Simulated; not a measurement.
# Simulated STM of Pd(100)-(3x1)-Ge, top site, part 2 of 3

Wanted: filled- and empty-state images of Pd(100)-(3x1)-Ge, top site.

Plane-wave DFT, PBEsol, built-in PAW (the session's first sound run).

So far, work function, upper face (eV): step 2 (relaxation) 4.61.

## 3. Band densities for the images

This step: plane-wave DFT, PBEsol, built-in PAW; Tersoff-Hamann images.

In the Tersoff-Hamann model the current follows the density of the states between the Fermi level and the bias, at the tip's place. That density is a faint tail, so the mesh is dense, empty bands are added and converged tightly, and narrow windows give the spectrum.

input.yaml reads:

```yaml
crystal:
  lattice:
    - [8.2519361364, 0.0, 0.0]
    - [0.0, 2.7506453788, 0.0]
    - [0.0, 0.0, 25.476292108]
  atoms:
    - { symbol: Pd, position: [0.16666667, 0.5, 0.3336435288] }
    - { symbol: Pd, position: [0.5, 0.5, 0.3336435288] }
    - { symbol: Pd, position: [0.83333333, 0.5, 0.3336435288] }
    - { symbol: Pd, position: [0.0, 0.0, 0.4099890186] }
    - { symbol: Pd, position: [0.33333333, 0.0, 0.4099890186] }
    - { symbol: Pd, position: [0.66666667, 0.0, 0.4099890186] }
    - { symbol: Pd, position: [0.1713200999, 0.5, 0.4847179266] }
    - { symbol: Pd, position: [0.5, 0.5, 0.4873826517] }
    - { symbol: Pd, position: [0.8286799001, 0.5, 0.4847179266] }
    - { symbol: Pd, position: [0.0, 0.0, 0.5567694805] }
    - { symbol: Pd, position: [0.3307108544, 0.0, 0.5631168267] }
    - { symbol: Pd, position: [0.6692891456, 0.0, 0.5631168267] }
    - { symbol: Ge, position: [0.0, 0.0, 0.6465498711] }
kpoints:
  mp_grid: { grid: [8, 22, 1] }
hamiltonian:
  xc: pbesol
scf:
  occupations: { method: fermi_dirac, width: 0.05 }
  convergence: { dr2_threshold: 1.0e-09 }
  n_extra_bands: 26
efield:
  axis: 3
  dipole_correction: true
  ramp_position: 0.97
  ramp_width: 0.06
output:
  band_densities:
    - { e_range: [-0.2, 0] }
    - { e_range: [-0.7, 0] }
    - { e_range: [-1.5, 0] }
    - { e_range: [0, 0.2] }
    - { e_range: [0, 0.7] }
    - { e_range: [0, 1.5] }
    - { e_range: [-2.0, -1.8] }
    - { e_range: [-1.8, -1.6] }
    - { e_range: [-1.6, -1.4] }
    - { e_range: [-1.4, -1.2] }
    - { e_range: [-1.2, -1.0] }
    - { e_range: [-1.0, -0.8] }
    - { e_range: [-0.8, -0.6] }
    - { e_range: [-0.6, -0.4] }
    - { e_range: [-0.4, -0.2] }
    - { e_range: [0.2, 0.4] }
    - { e_range: [0.4, 0.6] }
    - { e_range: [0.6, 0.8] }
    - { e_range: [0.8, 1.0] }
    - { e_range: [1.0, 1.2] }
    - { e_range: [1.2, 1.4] }
    - { e_range: [1.4, 1.6] }
    - { e_range: [1.6, 1.8] }
    - { e_range: [1.8, 2.0] }
  band_residual_tolerance: 0.0001
  dos: { projected: true, e_range: [-5, 4] }
  write_potential: true
  write_density: true
  volumetric_format: npy
```

Started as:

```
> dft run input.yaml --threads 4 --pin off --max-ram 6144MiB --backend cpu --events-out ev --progress --plain --runs-dir out
```

Numbers of over 12 decimals in the logs are rounded to 6 here.

The program printed:

```text
[...]
Crystal: 13 atoms, lattice volume = 578.265 Å³
Basis set: ecut = 420 eV, 11359 PW (Γ)
Bands: 141, of which v1, the nominal top of the filled ones, is band 115 counted from 1 (114 counted from 0)
Symmetry: 4 space group operations
[...]
k-points: 60 of 176
[...]
SCF iter   1: F=—  HF=-87128.392652 eV  |F-HF|=—  |Δ(HF+E_count)|=         —  Δρ=1.32e-2  dr2=7.49e0  ethr=1.77e-3  p=0.096 e·Å  D=3.00e-2 V/Å  ΔV_dip=-0.77 eV  dr2_dipole=1.95e0  V_vac-E_F(+/−)=4.17/4.93 eV  ⟨swp⟩=7.8  Hψ=36084  notcnv=0  defer=448
[...]
SCF iter  17: F=-87128.179353 eV  HF=-87128.179353 eV  |F-HF|=4.80e-10  |Δ(HF+E_count)|=   1.51e-9  Δρ=1.65e-7  dr2=3.65e-10  ethr=1.00e-12  p=0.080 e·Å  D=2.49e-2 V/Å  ΔV_dip=-0.63 eV  dr2_dipole=1.68e-11  V_vac-E_F(+/−)=4.60/5.23 eV  ⟨swp⟩=20.7  Hψ=36915  notcnv=0
SCF 1 converged in 17 iterations: F = -87128.179353 eV  dr2 = 3.65e-10
[...]
SCF converged after 17 iterations
Free energy (F): -87128.179353 eV
[...]
Internal energy: -87127.952043 eV  (E = F + TS)
E sigma→0 (E₀):  -87128.065698 eV
Entropy (-TS):   -0.227310 eV (-17.485 meV/atom)
Fermi energy:    3.133277 eV
Dipole field:    D = 0.024874 V/Å  (p = 0.079491 e·Å, saw-weighted, corrected)
Work function:   Φ+ = 4.5996 eV   Φ− = 5.2333 eV
[...]
--- Band table (eV; the first three rows and the last of 60) ---
  k-point 0: bands = [... 111 lower, 2.7726, 2.7839, 2.9363, 3.0193, 3.0562, 3.0958, 3.1258, 3.1346, ... 22 higher]
  k-point 1: bands = [... 111 lower, 2.7956, 2.8049, 2.8930, 2.9916, 3.0180, 3.0572, 3.0849, 3.1104, ... 22 higher]
  k-point 2: bands = [... 111 lower, 2.7721, 2.7924, 2.8210, 2.8875, 2.9836, 3.0141, 3.0524, 3.0769, ... 22 higher]
  k-point 59: bands = [... 111 lower, 3.4074, 3.4456, 3.6174, 3.7874, 5.5545, 5.8711, 5.9182, 5.9247, ... 22 higher]
--- Band densities, each state counted as filled ---
  window                                       electrons  max residual (eV)  cut levels
  e_range: [-0.2, 0]                            6.238636             4.2e-6           0
  e_range: [-0.7, 0]                           20.079545             4.2e-6           0
  e_range: [-1.5, 0]                           40.352273             4.2e-6           0
  e_range: [0, 0.2]                             3.806818             1.7e-5           0
  e_range: [0, 0.7]                             6.840909             4.8e-5           0
  e_range: [0, 1.5]                            10.204545             4.8e-5           0
  e_range: [-2, -1.8]                           4.727273             2.0e-6           0
  e_range: [-1.8, -1.6]                         5.477273             1.8e-6           0
  e_range: [-1.6, -1.4]                         5.113636             1.9e-6           0
  e_range: [-1.4, -1.2]                         4.715909             1.7e-6           0
  e_range: [-1.2, -1]                           4.886364             1.8e-6           0
  e_range: [-1, -0.8]                           5.272727             1.7e-6           0
  e_range: [-0.8, -0.6]                         5.693182             1.6e-6           0
  e_range: [-0.6, -0.4]                         5.829545             1.4e-6           0
  e_range: [-0.4, -0.2]                         4.954545             2.3e-6           0
  e_range: [0.2, 0.4]                           1.636364             2.2e-5           0
  e_range: [0.4, 0.6]                           0.920455             4.8e-5           0
  e_range: [0.6, 0.8]                           0.886364             4.1e-5           0
  e_range: [0.8, 1]                             0.818182             3.0e-5           0
  e_range: [1, 1.2]                             0.875000             2.3e-5           0
  e_range: [1.2, 1.4]                           0.738636             3.3e-5           0
  e_range: [1.4, 1.6]                           0.795455             3.1e-5           0
  e_range: [1.6, 1.8]                           0.954545             4.5e-5           0
  e_range: [1.8, 2]                             0.636364             2.1e-5           0
```

It took 8 min on 4 threads of Arm Neoverse N1, shared host; peak memory 5.1 GiB; 32 min of CPU time.

The column dr2 measures how far the density is from self-consistency, as an energy; F and HF (Harris–Foulkes) agree once it is small.

This step gave:

- energy at zero smearing: -87128.0657 eV
- work function, upper face: 4.600 eV
- work function, lower face: 5.233 eV
- dipole along the normal: 0.07949 e·Å
- decay constant at -0.2 V: 1.188 Å⁻¹
- decay constant at -0.7 V: 1.233 Å⁻¹
- decay constant at -1.5 V: 1.272 Å⁻¹
- decay constant at +0.2 V: 1.196 Å⁻¹
- decay constant at +0.7 V: 1.141 Å⁻¹
- decay constant at +1.5 V: 1.101 Å⁻¹
- step between the vacuum levels: -0.6337 eV

Tip height over the top atom over a1 and a2. Constant current at the density 1.290e-06 e/Å^3, sample bias +0.2 V.

Values in Å, 12 rows by 16 columns, each cell a mean:
```
4.31 4.28 4.20 4.06 3.87 3.62 3.33 3.08 3.01 3.19 3.47 3.75 3.97 4.13 4.24 4.30
4.31 4.28 4.20 4.06 3.87 3.62 3.33 3.08 3.01 3.19 3.47 3.74 3.97 4.13 4.24 4.30
4.31 4.27 4.19 4.06 3.87 3.62 3.33 3.08 3.01 3.18 3.47 3.74 3.96 4.13 4.24 4.30
4.30 4.27 4.19 4.05 3.86 3.62 3.33 3.08 3.01 3.18 3.46 3.74 3.96 4.12 4.23 4.29
4.30 4.27 4.19 4.05 3.86 3.61 3.33 3.07 3.01 3.18 3.46 3.74 3.96 4.12 4.23 4.29
4.30 4.27 4.18 4.05 3.86 3.61 3.33 3.07 3.01 3.18 3.46 3.73 3.96 4.12 4.23 4.29
4.30 4.27 4.18 4.05 3.86 3.61 3.33 3.07 3.01 3.18 3.46 3.73 3.96 4.12 4.23 4.29
4.30 4.27 4.19 4.05 3.86 3.62 3.33 3.08 3.01 3.18 3.46 3.74 3.96 4.12 4.23 4.29
4.31 4.27 4.19 4.06 3.87 3.62 3.33 3.08 3.01 3.18 3.47 3.74 3.96 4.13 4.24 4.29
4.31 4.28 4.19 4.06 3.87 3.62 3.33 3.08 3.01 3.19 3.47 3.74 3.97 4.13 4.24 4.30
4.31 4.28 4.20 4.06 3.87 3.62 3.33 3.08 3.01 3.19 3.47 3.75 3.97 4.13 4.24 4.30
4.32 4.28 4.20 4.06 3.87 3.62 3.34 3.08 3.01 3.19 3.47 3.75 3.97 4.13 4.24 4.30
```
Columns: a1 from 0 to 0.967; rows upwards: a2 from 0 to 0.95.

Tip height over the top atom over a1 and a2. Constant current at the density 9.315e-06 e/Å^3, sample bias +0.7 V.

Ten even steps from '0' (2.76 Å) to '9' (4.33 Å):
```
999998877653210001235677889999
999998877653210001235677889999
999998877653210001235677889999
999998877653210001235677889999
999998877653210001235677889999
999998877653210001235677889999
999998877653210001235677889999
999998877653210001235677889999
999998877653210001235677889999
999998877653210001235677889999
999998877653210001235677889999
999998877653210001235677889999
999998877653210001235677889999
999998877653210001235677889999
999998877653210001235677889999
999998877653210001235677889999
999998877653210001235677889999
999998877653210001235677889999
999998877653210001235677889999
999998877653210001235677889999
```
Columns: a1 from 0 to 0.967; rows upwards: a2 from 0 to 0.95.

Tip height over the top atom over a1 and a2. Constant current at the density 2.595e-05 e/Å^3, sample bias +1.5 V.

Values in Å, 12 rows by 16 columns, each cell a mean:
```
4.35 4.31 4.22 4.07 3.86 3.57 3.23 2.90 2.80 3.04 3.39 3.72 3.97 4.15 4.27 4.33
4.34 4.31 4.22 4.07 3.86 3.57 3.22 2.89 2.80 3.03 3.39 3.71 3.96 4.15 4.27 4.33
4.34 4.30 4.21 4.07 3.85 3.57 3.22 2.89 2.80 3.03 3.39 3.71 3.96 4.14 4.26 4.33
4.34 4.30 4.21 4.06 3.85 3.56 3.21 2.88 2.79 3.02 3.38 3.70 3.96 4.14 4.26 4.32
4.33 4.30 4.21 4.06 3.85 3.56 3.21 2.88 2.79 3.02 3.38 3.70 3.95 4.13 4.25 4.32
4.33 4.29 4.20 4.06 3.84 3.56 3.21 2.88 2.79 3.02 3.37 3.70 3.95 4.13 4.25 4.32
4.33 4.29 4.20 4.06 3.84 3.56 3.21 2.88 2.79 3.02 3.38 3.70 3.95 4.13 4.25 4.32
4.33 4.30 4.21 4.06 3.85 3.56 3.21 2.88 2.79 3.02 3.38 3.70 3.95 4.14 4.26 4.32
4.34 4.30 4.21 4.06 3.85 3.57 3.22 2.89 2.80 3.03 3.38 3.71 3.96 4.14 4.26 4.33
4.34 4.31 4.22 4.07 3.86 3.57 3.22 2.89 2.80 3.03 3.39 3.71 3.96 4.15 4.27 4.33
4.35 4.31 4.22 4.07 3.86 3.57 3.22 2.90 2.80 3.04 3.39 3.72 3.97 4.15 4.27 4.33
4.35 4.31 4.22 4.07 3.86 3.58 3.23 2.90 2.80 3.04 3.39 3.72 3.97 4.15 4.27 4.33
```
Columns: a1 from 0 to 0.967; rows upwards: a2 from 0 to 0.95.

Tip height over the top atom over a1 and a2. Constant current at the density 1.700e-06 e/Å^3, sample bias -0.2 V.

Ten even steps from '_' (2.74 Å) to '@' (4.36 Å):
```
@@@@@@@@@@%%%%##**++==--::..______..::--==++**##%%%%@@@@@@@@
@@@@@@@@@@%%%%##**++==--::..______..::--==++**##%%%%@@@@@@@@
@@@@@@@@@@%%%%##**++==--::..______..::--==++**##%%%%@@@@@@@@
@@@@@@@@@@%%%%##**++==--::..______..::--==++**##%%%%@@@@@@@@
@@@@@@@@@@%%%%##**++==--::..______..::--==++**##%%%%@@@@@@@@
@@@@@@@@@@%%%%##**++==--::..______..::--==++**##%%%%@@@@@@@@
@@@@@@@@@@%%%%##**++==--::..______..::--==++**##%%%%@@@@@@@@
@@@@@@@@@@%%%%##**++==--::..______..::--==++**##%%%%@@@@@@@@
@@@@@@@@@@%%%%##**++==--::..______..::--==++**##%%%%@@@@@@@@
@@@@@@@@@@%%%%##**++==--::..______..::--==++**##%%%%@@@@@@@@
@@@@@@@@@@%%%%##**++==--::..______..::--==++**##%%%%@@@@@@@@
@@@@@@@@@@%%%%##**++==--::..______..::--==++**##%%%%@@@@@@@@
@@@@@@@@@@%%%%##**++==--::..______..::--==++**##%%%%@@@@@@@@
@@@@@@@@@@%%%%##**++==--::..______..::--==++**##%%%%@@@@@@@@
@@@@@@@@@@%%%%##**++==--::..______..::--==++**##%%%%@@@@@@@@
@@@@@@@@@@%%%%##**++==--::..______..::--==++**##%%%%@@@@@@@@
@@@@@@@@@@%%%%##**++==--::..______..::--==++**##%%%%@@@@@@@@
@@@@@@@@@@%%%%##**++==--::..______..::--==++**##%%%%@@@@@@@@
@@@@@@@@@@%%%%##**++==--::..______..::--==++**##%%%%@@@@@@@@
@@@@@@@@@@%%%%##**++==--::..______..::--==++**##%%%%@@@@@@@@
```
Columns: a1 from 0 to 0.967; rows upwards: a2 from 0 to 0.95.

Density over a1 and a2. Constant height 4 Å over the top atom, sample bias +0.7 V.

Ten even steps from '_' (0.11 × 1e-5 e/Å³) to '@' (2.06 × 1e-5 e/Å³):
```
@@@@@@%%##**++==--::..__________________..::--==++**##%%@@@@
@@@@@@%%##**++==--::..__________________..::--==++**##%%@@@@
@@@@@@%%##**++==--::..__________________..::--==++**##%%@@@@
@@@@@@%%##**++==::::..__________________..::::==++**##%%@@@@
@@@@@@%%##**++==::::..__________________..::::==++**##%%@@@@
@@@@@@%%##**++--::::..__________________..::::--++**##%%@@@@
@@@@@@%%##**++--::::..__________________..::::--++**##%%@@@@
@@@@@@%%##**++--::::..__________________..::::--++**##%%@@@@
@@@@@@%%##**++--::::..__________________..::::--++**##%%@@@@
@@@@@@%%##**++--::::..__________________..::::--++**##%%@@@@
@@@@@@%%##**++--::::..__________________..::::--++**##%%@@@@
@@@@@@%%##**++--::::..__________________..::::--++**##%%@@@@
@@@@@@%%##**++--::::..__________________..::::--++**##%%@@@@
@@@@@@%%##**++--::::..__________________..::::--++**##%%@@@@
@@@@@@%%##**++==::::..__________________..::::==++**##%%@@@@
@@@@@@%%##**++==::::..__________________..::::==++**##%%@@@@
@@@@@@%%##**++==--::..__________________..::--==++**##%%@@@@
@@@@@@%%##**++==--::..__________________..::--==++**##%%@@@@
@@@@@@%%##**++==--::..__________________..::--==++**##%%@@@@
@@@@@@%%##**++==--::..__________________..::--==++**##%%@@@@
```
Columns: a1 from 0 to 0.967; rows upwards: a2 from 0 to 0.95.

The local density of states 4 A over the top atom by energy, zero at the Fermi level; values in e/(Å³ eV):

| energy (eV) | mean over the cell | over Ge (atom 13) |
| --- | --- | --- |
| -1.90 | 5.7e-6 | 1.7e-5 |
| -1.70 | 2.3e-6 | 7.0e-6 |
| -1.50 | 5.7e-6 | 1.6e-5 |
| -1.30 | 4.0e-6 | 1.1e-5 |
| -1.10 | 3.8e-6 | 1.1e-5 |
| -0.90 | 3.6e-6 | 8.9e-6 |
| -0.70 | 5.0e-6 | 1.3e-5 |
| -0.50 | 3.1e-6 | 8.6e-6 |
| -0.30 | 6.1e-6 | 1.3e-5 |
| -0.10 | 8.5e-6 | 2.1e-5 |
| 0.10 | 6.5e-6 | 1.4e-5 |
| 0.30 | 1.3e-5 | 2.8e-5 |
| 0.50 | 1.9e-5 | 4.4e-5 |
| 0.70 | 1.8e-5 | 3.8e-5 |
| 0.90 | 1.9e-5 | 4.2e-5 |
| 1.10 | 1.5e-5 | 3.6e-5 |
| 1.30 | 2.2e-5 | 5.0e-5 |
| 1.50 | 2.6e-5 | 6.3e-5 |
| 1.70 | 4.5e-5 | 1.1e-4 |
| 1.90 | 2.6e-5 | 4.9e-5 |

States from 0 to 0.2 eV. The planar mean of the window's density by height over the top atom:

| height over the top atom (Å) | planar mean of the window's density (e/Å³) |
| --- | --- |
| 1.50 | 4.2e-4 |
| 1.75 | 2.5e-4 |
| 2.00 | 1.4e-4 |
| 2.25 | 8.0e-5 |
| 2.50 | 4.5e-5 |
| 2.75 | 2.5e-5 |
| 3.00 | 1.4e-5 |
| 3.25 | 7.7e-6 |
| 3.50 | 4.3e-6 |
| 3.75 | 2.3e-6 |
| 4.00 | 1.3e-6 |
| 4.25 | 7.1e-7 |
| 4.50 | 3.9e-7 |
| 4.75 | 2.1e-7 |
| 5.00 | 1.2e-7 |
| 5.25 | 6.4e-8 |
| 5.50 | 3.5e-8 |
| 5.75 | 1.9e-8 |
| 6.00 | 1.1e-8 |
| 6.25 | 5.9e-9 |
| 6.50 | 3.2e-9 |
| 6.75 | 1.8e-9 |
| 7.00 | 9.9e-10 |
| 7.25 | 5.4e-10 |

Projected DOS per atom over height of the atomic layer and energy from the Fermi level. Layers: Pd3 Pd3 Pd3 Pd3 Ge from below.

Ten even steps from '_' (0.01 states/eV) to '@' (2.87 states/eV), each cell a mean:
```
__________
________..
________..
________::
________--
________::
________::
________::
________::
++**++==::
####****::
@@**++%%::
%%++++##..
@@++++##::
%%====##::
%%######::
++**%%**::
==++==++..
++++==++__
==##****__
::####==__
..**##::__
```
Columns: height of the atomic layer (Å) from 8.5 to 16.5 (not evenly spaced); rows upwards: energy from the Fermi level (eV) from -4.97 to 3.92.

Band density in the ca plane at fractional y = 0.000, with atoms of Pd and Ge within 0.2 Å of it.

Values in Å⁻³, 12 rows by 16 columns, each cell a mean:
```
0.00 0.00 0.09 0.18 0.01 0.00 0.06 0.05 0.00 0.01 0.00 0.00 0.00 0.00 0.00 0.00
0.00 0.00 0.01 0.02 0.00 0.00 0.01 0.01 0.00 0.01 0.00 0.00 0.00 0.00 0.00 0.00
0.00 0.00 0.03 0.04 0.00 0.00 0.02 0.03 0.00 0.00 0.00 0.00 0.00 0.00 0.00 0.00
0.00 0.00 0.13 0.24 0.01 0.00 0.10 0.14 0.01 0.00 0.00 0.00 0.00 0.00 0.00 0.00
0.00 0.00 0.09 0.21 0.01 0.00 0.08 0.11 0.01 0.00 0.00 0.00 0.00 0.00 0.00 0.00
0.00 0.00 0.01 0.02 0.00 0.00 0.01 0.01 0.00 0.00 0.00 0.00 0.00 0.00 0.00 0.00
0.00 0.00 0.02 0.05 0.00 0.00 0.02 0.02 0.00 0.00 0.00 0.00 0.00 0.00 0.00 0.00
0.00 0.00 0.11 0.25 0.01 0.00 0.09 0.14 0.01 0.00 0.00 0.00 0.00 0.00 0.00 0.00
0.00 0.00 0.12 0.19 0.01 0.00 0.08 0.12 0.01 0.00 0.00 0.00 0.00 0.00 0.00 0.00
0.00 0.00 0.01 0.02 0.00 0.00 0.01 0.01 0.00 0.00 0.00 0.00 0.00 0.00 0.00 0.00
0.00 0.00 0.02 0.04 0.00 0.00 0.02 0.01 0.01 0.01 0.00 0.00 0.00 0.00 0.00 0.00
0.00 0.00 0.11 0.23 0.01 0.00 0.07 0.06 0.00 0.01 0.00 0.00 0.00 0.00 0.00 0.00
```
Columns run along c (16.0 Å, from fractional 0.29 to 0.92 of the cell), rows up along a (8.3 Å). Atoms in or near the plane, at fractional coordinates: Pd at (0.41, 0.00), Pd at (0.41, 0.33), Pd at (0.41, 0.67), Pd at (0.56, 0.00), Pd at (0.56, 0.33), Pd at (0.56, 0.67), Ge at (0.65, 0.00).

Band density in the ca plane at fractional y = 0.000, with atoms of Pd and Ge within 0.2 Å of it.

Ten steps, logarithmic in the rise over the least value, from '0' (0.0 Å⁻³) to '9' (1.1 Å⁻³), each cell a mean:
```
11111268997410002578632111222100000000000000
11111146775210112466521222221100000000000000
12211113432111111233211122211000000000000000
12211011211011110112211111110000000000000000
12111124543101100244432111000000000000000000
11111247876310002578764210000000000000000000
11101368998410003799975210000000000000000000
01101368998410003799975210000000000000000000
11111257886310002578764210000000000000000000
12111124553111111244442100000000000000000000
12211011221011110112221100000000000000000000
12211012332111110123332100000000000000000000
11111136775211101466653210000000000000000000
11111268997410003689874210000000000000000000
01101369998410013799975310000000000000000000
11111258987410003689874210000000000000000000
11111135664211101456653211000000000000000000
12211012331011110123322111100000000000000000
12211012221011111122111122211000000000000000
11111135654101111344321222221000000000000000
11111257886310012577632212222100000000000000
11101368998410002578632111122100000000000000
```
Columns run along c (16.0 Å, from fractional 0.29 to 0.92 of the cell), rows up along a (8.3 Å). Atoms in or near the plane, at fractional coordinates: Pd at (0.41, 0.00), Pd at (0.41, 0.33), Pd at (0.41, 0.67), Pd at (0.56, 0.00), Pd at (0.56, 0.33), Pd at (0.56, 0.67), Ge at (0.65, 0.00).

(Continued in part 3 of 3.)

[Logs are printed without paths, hosts, clocks, repeated set-up lines and the standing remarks that a program may print on its own settings, such as how far it seeks lower states.]

[Hosts, paths, dates, database ids (printed as entryN), source tags and the programs' standing remarks are cut or masked in the printed files.]
